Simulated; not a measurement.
# A low-energy model for RuBr2 (1T sheet): bands, U and J

Wanted: the parameters of a Hubbard-Kanamori model for RuBr2 (1T sheet).

Program: an electronic-structure code. Level of theory: non-magnetic PBE, then constrained RPA, plane waves, PAW. Results are calculated unless marked as measured.

### 1. The structure

The cell holds 3 atoms: 1 Ru and 2 Br. Cell: a = 3.778 Å, b = 3.778 Å, c = 30.253 Å, α = 90.0°, β = 90.0°, γ = 120.0°. Vacuum lies along c.

The structure was relaxed with PBE. The structure was generated from a model, not taken from a measurement. The runs that relaxed it are not among those shown. The program's search for lower electronic states was switched off, so nothing shows that the state found is the lowest. The default PAW set here is soft_2. Its files were made with PBE. The Coulomb interaction is cut off across the vacuum.

### 2. PBE bands and orbital weights

This step: DFT, PBE, plane waves, PAW.

input.yaml reads:

```yaml
crystal:
  lattice:
    - [0.0, 2.67169847, 2.67169847]
    - [2.67169847, -2.67169847, 0.0]
    - [17.46662, 17.46662, -17.46662]
  atoms:
    - { symbol: Ru, position: [0.0, 0.0, 0.3177617107] }
    - { symbol: Br, position: [0.3333333333, 0.6666666667, 0.3611055257] }
    - { symbol: Br, position: [0.6666666667, 0.3333333333, 0.2744178957] }
  periodic: [true, true, false]
kpoints:
  mp_grid: { grid: [6, 6, 1] }
  band_path:
    path:
      - [0.0, 0.0, 0.0]
      - [0.5, 0.0, 0.0]
      - [0.33333333, 0.33333333, 0.0]
      - [0.0, 0.0, 0.0]
    npoints: 10
hamiltonian:
  xc: pbe
scf:
  occupations: { method: gaussian, width: 0.08 }
  n_extra_bands: 19
  max_iter: 150
  lower_state_search: "off"
output:
  eigenvalues: true
  forces: true
  stress: true
  fatbands: true
  write_density: true
  write_potential: true
  elf: true
  volumetric_format: npy
```

Command:

```bash
$ dft run input.yaml --threads 4 --pin off --max-ram 14745MiB --backend cpu --events-out ev --progress --plain --runs-dir out
```

Numbers of over 12 decimals in the logs are rounded to 6 here.

The program printed:

```text
scf.n_extra_bands = 19 over 15 filled bands (N_el = 30.0): the run solves 34 bands
Engine: dft, aarch64-unknown-linux-gnu
Pseudopotentials: kind: paw
Pseudopotential: Ru, paw, valence charge 16, recommended cutoff 420 eV (normal), Ru.paw
Pseudopotential: Br, paw, valence charge 7, recommended cutoff 420 eV (normal), Br.paw
Functional definition: PBE
  parameter kappa = 0.804
  parameter beta = 0.066725
  exchange = pbe_x(kappa = kappa, mu = beta*pi^2/3)
  correlation = pbe_c(beta = beta)
Crystal: 3 atoms, lattice volume = 374.029 Å³
Basis set: ecut = 420 eV, 7349 PW (Γ), exchange–correlation on 54×54×432 points (8 copies of the dense FFT grid, shifted against one another)
Bands: 34, of which v1, the nominal top of the filled ones, is band 15 counted from 1 (14 counted from 0)
Symmetry: 12 space group operations
Space group: P-3m1 (ITA 164), of the structure as read, at distance tolerance 7.2e-5 Å
k-points: 7 of 36
Non-local potential: Ru, projectors of the file, l = 0: 3, l = 1: 2, l = 2: 2, l = 3: 1
Non-local potential: Br, projectors of the file, l = 0: 2, l = 1: 2, l = 2: 2
PAW form: soft (Blöchl's): semilocal exchange-correlation on the pseudo side does not see the compensation charge
PAW one-centre angular grid: Ru, 590 points (default); XC on 64 Gauss nodes
PAW one-centre angular grid: Br, 110 points (default); XC on 64 Gauss nodes
Initial density: superposition of atomic densities (neutral atoms: chi_scale 0, normalization atom), corrected by the library's trained network
Initial wavefunctions: pseudopotential atomic-orbital guess
Functional: x = pbe(κ = 0.804, μ = 0.219515), c = pbe(β = 0.066725)
SCF iter   1: F=—  HF=-11445.296868 eV  |F-HF|=—  |Δ(HF+E_count)|=         —  Δρ=1.24e-3  dr2=5.38e-3  ethr=1.77e-3  ⟨swp⟩=11.0  Hψ=1925  notcnv=0  defer=52
preconditioner: auto → none  [insulator: Δε(μ)=1.205 eV  Ē_g=13.074 eV  σ=0.080 eV  W_gap=1.00  n_scr=16 (ndim 8)  ℏωp=9.0 eV  f_vac=0.785  D(μ)=0.00/eV (n_scr^D=0)  ε∞_Penn≈1.5]
SCF iter   2: F=—  HF=-11445.300921 eV  |F-HF|=—  |Δ(HF+E_count)|=   4.05e-3  Δρ=1.17e-3  dr2=1.10e-2  ethr=1.79e-5  ⟨swp⟩=3.3  Hψ=481  notcnv=0  defer=67
SCF iter   3: F=—  HF=-11445.299476 eV  |F-HF|=—  |Δ(HF+E_count)|=   1.45e-3  Δρ=4.40e-4  dr2=8.03e-4  ethr=1.79e-5  ⟨swp⟩=2.3  Hψ=223  notcnv=0  defer=67
SCF iter   4: F=—  HF=-11445.299930 eV  |F-HF|=—  |Δ(HF+E_count)|=   4.54e-4  Δρ=9.30e-5  dr2=6.06e-5  ethr=2.68e-6  ⟨swp⟩=3.7  Hψ=305  notcnv=0  defer=67
SCF iter   5: F=—  HF=-11445.300066 eV  |F-HF|=—  |Δ(HF+E_count)|=   1.36e-4  Δρ=3.57e-5  dr2=4.23e-6  ethr=2.02e-7  ⟨swp⟩=2.9  Hψ=325  notcnv=0  defer=77
SCF iter   6: F=—  HF=-11445.300075 eV  |F-HF|=—  |Δ(HF+E_count)|=   9.27e-6  Δρ=1.15e-5  dr2=3.21e-7  ethr=1.41e-8  ⟨swp⟩=2.7  Hψ=287  notcnv=0  defer=79
SCF iter   7: F=-11445.300077 eV  HF=-11445.300077 eV  |F-HF|=9.04e-9  |Δ(HF+E_count)|=   1.66e-6  Δρ=2.17e-6  dr2=2.47e-8  ethr=3.33e-10  ⟨swp⟩=30.6  Hψ=3100  notcnv=0
SCF 1 converged in 7 iterations: F = -11445.300077 eV  dr2 = 2.47e-8
  greatest PAW one-centre occupation: 0.998 electrons in one spin orbital (limit 2), on the Ru atom at site 0 (counted from 0), in its partial waves of l = 0
NSCF: frozen V_eff on 31 k-points
WARN: The input density's exchange-correlation potential varies sharply where the density is thin. Do not read a vacuum level from v_tot or v_xc, or from such a field of the output density. On a cell that repeats whose density bears no net charge and no dipole along the vacuum's axis use v_es (v_loc + v_h of the components); under efield.dipole_correction with no amplitude use v_es + v_field, which holds any external [...]
SCF converged after 7 iterations
Free energy (F): -11445.300077 eV
Harris-Foulkes:  -11445.300077 eV  (|F-HF|=9.04e-9)
Internal energy: -11445.300077 eV  (E = F + TS)
E sigma→0 (E₀):  -11445.300077 eV
Fermi energy:    -4.139433 eV
--- Per-component energies (eV) ---
  E_band       = -658.715770
  E_kinetic    = 782.390299
  E_local      = -44430.824758  (includes V_loc(G=0)·N_el)
  E_nonlocal   = 487.466570
  E_hartree    = 21596.901712
  E_xc         = -717.505451
  E_vxc        = -443.856657  (∫ρ·V_xc dr)
  E_paw        = -7956.245785  (= ΣΔE_a)
  E_vpaw       = -247.678344  (= ΣTr[D̂ρ^β])
  E_aug_tail   = -0.000160  (compensation charges beyond the density's cutoff)
  E_ewald      = 18792.517497
  E_smearing   = -0.000000  (= −TS)
  E_closure    = 0.000000  (closes the sum)
  Σ components = -11445.300077   (vs F -11445.300077, Δ=0.00e0)
--- Forces (eV/Å), atoms counted from 1 ---
  atom   1  Ru     0.00000000     0.00000000     0.00000000
  atom   2  Br     0.00066776     0.00066776    -0.00066776
  atom   3  Br    -0.00066776    -0.00066776     0.00066776
  max |Σ_I F_I| component: 1.04e-17 eV/Å
--- 2D stress c σ (N/m, compression-positive) ---
       -0.000381       0.000191      -0.000191
        0.000191      -0.000381      -0.000191
       -0.000191      -0.000191      -0.000381
  P = ½ c Tr σ = -0.0006 N/m
--- Band table (eV; the first three rows and the last of 7) ---
  k-point 0: bands = [... 11 lower, -7.3588, -5.8660, -5.8660, -4.9239, -2.8276, -2.8276, -1.2836 (-1.2836°), -0.4513 (-0.4535°), ... 15 higher]
  k-point 1: bands = [... 11 lower, -7.4062, -5.6964, -5.3889, -4.7499, -3.5289, -3.0291, -0.5499 (-0.5501°), -0.0617 (-0.0639°), ... 15 higher]
  k-point 2: bands = [... 11 lower, -7.7678, -5.7357, -5.1332, -4.8390, -3.4154, -3.0402, 0.1381 (0.1381°), 0.8858 (0.8852°), ... 15 higher]
  k-point 6: bands = [... 11 lower, -8.7555, -5.5270, -4.9325, -4.9325, -3.3320, -3.3320, 1.7793, 2.5318, ... 15 higher]
  ° read free of the cell's end (the report's vacuum.weakly_bound_levels)
```

Run time: 8.5 s. Hardware: 4 threads of Arm Neoverse V1, shared host; peak memory 0.67 GiB.

Numbers from this step:

```yaml
filled_bands: 15
gap: 1.074 eV
valence_top_at: k = (0.200, 0.000, 0.000)
conduction_bottom_at: k = (0.250, 0.000, 0.000)
least_direct_gap: 1.080 eV
```

The gap is indirect, with the least direct gap 0.007 eV higher.

Electronic bands along the path, in eV, zero at the Fermi level:

```
  point  band 12  band 13  band 14  band 15  band 16  band 17  band 18  band 19
      Γ    -3.22    -1.73    -1.73    -0.78     1.31     1.31     2.86     3.69
halfway    -3.32    -1.56    -1.04    -0.59     0.49     1.04     4.14     4.46
      M    -4.11    -1.66    -1.07    -0.92     1.21     1.24     4.45     4.68
halfway    -4.22    -1.40    -0.98    -0.87     0.88     1.09     5.07     5.58
      K    -4.62    -1.39    -0.79    -0.79     0.81     0.81     5.92     6.67
halfway    -3.38    -1.34    -1.00    -0.69     0.68     0.68     4.59     4.67
      Γ    -3.22    -1.73    -1.73    -0.78     1.31     1.31     2.86     3.69
```

Of the projections kept (Ru 4d, Br 4p), the largest for each band there; the rest of the weight can lie on other orbitals:

| point | band 12 | band 13 | band 14 | band 15 | band 16 | band 17 | band 18 | band 19 |
| --- | --- | --- | --- | --- | --- | --- | --- | --- |
| Γ | Br 4p 0.99 | Ru 4d 0.98 | Ru 4d 0.98 | Ru 4d 0.78 | Ru 4d 0.56 | Ru 4d 0.56 | Br 4p 0.06 | - |
| M | Br 4p 0.99 | Ru 4d 0.86 | Ru 4d 0.99 | Ru 4d 0.93 | Ru 4d 0.63 | Ru 4d 0.59 | Br 4p 0.13 | Br 4p 0.01 |
| K | Br 4p 0.98 | Ru 4d 0.98 | Ru 4d 0.85 | Ru 4d 0.85 | Ru 4d 0.63 | Ru 4d 0.63 | Br 4p 0.13 | Ru 4d 0.01 |
| Γ | Br 4p 0.99 | Ru 4d 0.98 | Ru 4d 0.98 | Ru 4d 0.78 | Ru 4d 0.56 | Ru 4d 0.56 | Br 4p 0.06 | - |

Valence density in the ca plane at fractional y = 0.000, with atoms of Ru within 0.2 Å of it. It is the smooth field of the valence electrons, not physical close to the nuclei.

Ten steps, logarithmic in the rise over the least value, from '0' (0.00 × 1e0 e/Å³) to '9' (9.85 × 1e0 e/Å³), each cell a mean:
```
00000000000000000001247998631000000000000000
00000000000000000001235776421100000000000000
00000000000000000011223443322100000000000000
00000000000000000012332222232210000000000000
00000000000000000012332212333210000000000000
00000000000000000012332222233210000000000000
00000000000000000012222333222110000000000000
00000000000000000001224565321100000000000000
00000000000000000001236898531000000000000000
00000000000000000001248999631000000000000000
```
Columns run along c (16.0 Å, from fractional 0.03 to 0.56 of the cell), rows up along a (3.8 Å). Atoms in or near the plane, at fractional coordinates: Ru at (0.32, 0.00).

Electrostatic potential energy in the ca plane at fractional y = 0.000, with atoms of Ru within 0.2 Å of it. With pseudopotentials it is smooth inside the atoms' cores, unlike the true potential.

Values in eV, 6 rows by 16 columns, each cell a mean:
```
  0   0   0   0   0   0   0  -5 -37 -28  -2   0   0   0   0   0
  0   0   0   0   0   0  -1  -4 -12  -9  -3   0   0   0   0   0
  0   0   0   0   0   0  -2  -6  -4  -5  -5  -1   0   0   0   0
  0   0   0   0   0   0  -2  -6  -4  -5  -5  -1   0   0   0   0
  0   0   0   0   0   0  -1  -4 -21 -15  -2   0   0   0   0   0
  0   0   0   0   0   0   0  -6 -39 -31  -2   0   0   0   0   0
```
Columns run along c (16.0 Å, from fractional 0.03 to 0.56 of the cell; values clipped at the 3rd and 97th percentile), rows up along a (3.8 Å). Atoms in or near the plane, at fractional coordinates: Ru at (0.32, 0.00).

### 3. Constrained RPA: Ru eg, bands c1 to c2, 6×6×1 mesh, medium accuracy

Constrained RPA screens the interaction with every transition except those inside the target bands, which a later many-body model would treat itself.

This step: constrained RPA on PBE, plane waves, PAW.

input.yaml, the sections that differ from step 2:

```yaml
kpoints:
  mp_grid: { grid: [6, 6, 1] }
output:
  crpa:
    kmesh: [6, 6, 1]
    target_bands: [c1, c2]
    projections: [{ species: Ru, l: d, shell: 4, orbitals: [dz2, dx2-y2] }]
  local_orbitals:
    kmesh: [12, 12, 1]
    orbitals: [{ species: Ru, l: d, shell: 4, orbitals: [dz2, dx2-y2] }]
    window: { bands: [c1, c2] }
    seedname: lo
# crystal, hamiltonian, scf: as in step 2
```

The program printed:

```text
[...]
Crystal: 3 atoms, lattice volume = 374.029 Å³
Basis set: ecut = 420 eV, 7349 PW (Γ)
Bands: 34, of which v1, the nominal top of the filled ones, is band 15 counted from 1 (14 counted from 0)
Symmetry: 12 space group operations
[...]
k-points: 7 of 36
[...]
SCF iter   1: F=—  HF=-11445.297056 eV  |F-HF|=—  |Δ(HF+E_count)|=         —  Δρ=1.24e-3  dr2=5.38e-3  ethr=1.77e-3  ⟨swp⟩=11.0  Hψ=1925  notcnv=0  defer=52
[...]
SCF iter   7: F=-11445.300156 eV  HF=-11445.300156 eV  |F-HF|=1.12e-8  |Δ(HF+E_count)|=   1.69e-6  Δρ=2.12e-6  dr2=2.38e-8  ethr=3.33e-10  ⟨swp⟩=18.0  Hψ=2071  notcnv=0
SCF 1 converged in 7 iterations: F = -11445.300156 eV  dr2 = 2.38e-8
[...]
NSCF: frozen V_eff on 22 k-points
[...]
cRPA screening: q 1/36
cRPA screening: q 2/36
cRPA screening: q 8/36 (q-point 3)
cRPA screening: q 14/36 (q-point 4)
cRPA screening: q 17/36 (q-point 8)
cRPA screening: q 23/36 (q-point 9)
cRPA screening: q 35/36 (q-point 15)
SCF converged after 7 iterations
Free energy (F): -11445.300156 eV
[...]
Internal energy: -11445.300156 eV  (E = F + TS)
E sigma→0 (E₀):  -11445.300156 eV
Fermi energy:    -4.139404 eV
[...]
--- Band table (eV; the first three rows and the last of 7) ---
  k-point 0: bands = [... 11 lower, -7.3588, -5.8659, -5.8659, -4.9238, -2.8276, -2.8276, -1.2831 (-1.2831°), -0.4526 (-0.4551°), ... 15 higher]
  k-point 1: bands = [... 11 lower, -7.4062, -5.6964, -5.3888, -4.7499, -3.5289, -3.0291, -0.5493 (-0.5495°), -0.0630 (-0.0656°), ... 15 higher]
  k-point 2: bands = [... 11 lower, -7.7677, -5.7357, -5.1332, -4.8389, -3.4154, -3.0402, 0.1384 (0.1384°), 0.8859 (0.8854°), ... 15 higher]
  k-point 6: bands = [... 11 lower, -8.7554, -5.5270, -4.9325, -4.9325, -3.3320, -3.3320, 1.7794, 2.5318, ... 15 higher]
  ° read free of the cell's end (the report's vacuum.weakly_bound_levels)
  °? not known for the slab's own: over its row's bound_up_to_ev there, or no deeper under its free states than its continued_xc_part_ev in size
--- cRPA (band scheme, projected local orbitals): target bands 16..17 (1-based), 2 Wannier function(s), 6×6×1 mesh, 34 bands' worth read of 39 solved, ecut_chi 136.0 eV, v(q+G=0) probe_charge, pair densities all_electron ---
  χ-basis size per q: N_G = 1330..1401
  window electrons = 0.0000, filled by tetrahedron_uncorrected; constrained ε̄⁻¹(q = 0, 0) head = 0.567390; min gauge Gram eig = 0.4905
  Kanamori averages over each shell's own Wannier functions (sites counted from 0, functions from 1):
    Site 0, 4D, 2 of 5 d orbitals (Wannier functions 1, 2; wannier90's mr 1, 4):
      screened: U = 2.2442 eV, U' = 1.7285 eV, J = 0.2578 eV
      screened, to within: U = 6.7e-3 eV, U' = 6.7e-3 eV, J = 3.5e-4 eV
      bare: V = 9.8021 eV, V' = 8.9389 eV, J = 0.4316 eV
  Hermiticity witness max|P − P†| over intra, direct and exchange elements: 3.55e-15 eV (screened), 2.02e-17 eV (bare)
  Reality witness max|Im| over intra, direct and exchange elements: 9.83e-17 eV (screened), 1.01e-17 eV (bare)
```

Elapsed: 2.1 min, on 4 threads; peak memory 1.9 GiB.

Numbers from this step:

```
U                                                 : 2.244 eV
U prime (inter-orbital)                           : 1.729 eV
J                                                 : 0.2578 eV
bare V                                            : 9.802 eV
bare J                                            : 0.4316 eV
stated bound on U                                 : 0.006617 eV
U over bare V                                     : 0.2289
electrons in the window                           : 0
head of the constrained inverse dielectric matrix : 0.5674
least eigenvalue of the projection's overlap      : 0.4905
target functions                                  : 2
bands in the sums                                 : 34
r.m.s. miss of the model bands                    : 3.50e-4 eV
width of the target bands                         : 0.8266 eV
weight of the projected orbitals in the window    : 0.6027
```

On the Ru eg shell, screening brings the on-site interaction from 9.8 eV down to U = 2.24 eV.

Kanamori averages over each shell's functions. Crpa shells, by row:

```
site  element  shell  orbitals  U (eV)  U' (eV)  J (eV)  bare V (eV)  bare V' (eV)  bare J (eV)  bound on U (eV)
   1       Ru     4D         2   2.244    1.729  0.2578        9.802         8.939       0.4316         0.006617
```

Density-density elements U_iijj, eV. U matrix, by row:

```csv
orbital,Ru1 dz2,Ru1 dx2-y2
Ru1 dz2,2.244,1.729
Ru1 dx2-y2,1.729,2.244
```

Exchange elements U_ijji, eV. J matrix, by row:

```csv
orbital,Ru1 dz2,Ru1 dx2-y2
Ru1 dz2,-,0.258
Ru1 dx2-y2,0.258,-
```

Projected local orbitals of the target window. Electronic bands along the path, in eV, zero at the Fermi level; # counts the bands kept:

```
  point    #1    #2
      Γ  1.31  1.31
halfway  0.49  1.04
      M  1.21  1.24
halfway  0.88  1.09
      K  0.81  0.81
halfway  0.68  0.68
      Γ  1.31  1.31
```

The same for Kohn-Sham, solved directly:

```
point    #1    #2
    Γ  1.31  1.31
    M  1.21  1.24
    K  0.81  0.81
    Γ  1.31  1.31
```

The first set of electronic bands as a text plot (rows in eV):

```
    1.3 |***                                                    *
    1.3 |                   **                               ***
    1.2 |   **            *****
    1.2 | **            **    **
    1.2 |                 **   ***                         *****
    1.1 |     **      **          *
    1.1 |                          *
    1.1 |       ******          **
    1.0 |                           *        **
    1.0 |               **           *         ***       **
    1.0 |   **                    *
    0.9 |                             **   **
    0.9 |                          *                       **
    0.8 |                               *         **
    0.8 |                           *    **           ***
    0.8 |             **             *  *
    0.7 |                             **
    0.7 |                                  **
    0.7 |     **                             **     **
    0.6 |                                      *****     **
    0.6 |           **
    0.6 |                                             ***
    0.5 |
    0.5 |       ****
         Γ                   M           K                      Γ
```

Onsite levels, by row:

```csv
orbital,level less Fermi level (eV)
Ru1 dz2,0.9005
Ru1 dx2-y2,0.9005
```

Largest distinct elements between sites. Hoppings, by row:

```
      from          to     cell  distance (Å)   t (eV)
Ru1 dx2-y2  Ru1 dx2-y2    0 2 0         7.557    0.116
   Ru1 dz2     Ru1 dz2  -2 -2 0         7.557   0.0868
   Ru1 dz2  Ru1 dx2-y2   -2 0 0         7.557   0.0506
Ru1 dx2-y2  Ru1 dx2-y2    2 0 0         7.557   0.0284
   Ru1 dz2     Ru1 dz2    0 1 0         3.778  -0.0153
   Ru1 dz2     Ru1 dz2  -2 -1 0         6.544   0.0151
Ru1 dx2-y2  Ru1 dx2-y2    0 3 0         11.34   0.0131
Ru1 dx2-y2  Ru1 dx2-y2    1 1 0         3.778  -0.0121
Ru1 dx2-y2  Ru1 dx2-y2   -1 1 0         6.544   0.0118
   Ru1 dz2     Ru1 dz2   -3 0 0         11.34   0.0092
Ru1 dx2-y2     Ru1 dz2   -3 0 0         11.34   0.0068
Ru1 dx2-y2  Ru1 dx2-y2    1 3 0         9.997   0.0063
```

[end of part 1 of 3]

[Paths, hosts, dates, memory and timing lines, banners, echoed tables and standing remarks are left out of the program output.]

[Logs are printed without paths, hosts, clocks, repeated set-up lines and the standing remarks that a program may print on its own settings, such as how far it seeks lower states.]

[Runs of the session that timed out or met a known fault of the program may be left out.]

[Hosts, paths, dates, database ids (printed as entryN), source tags and the programs' standing remarks are cut or masked in the printed files.]
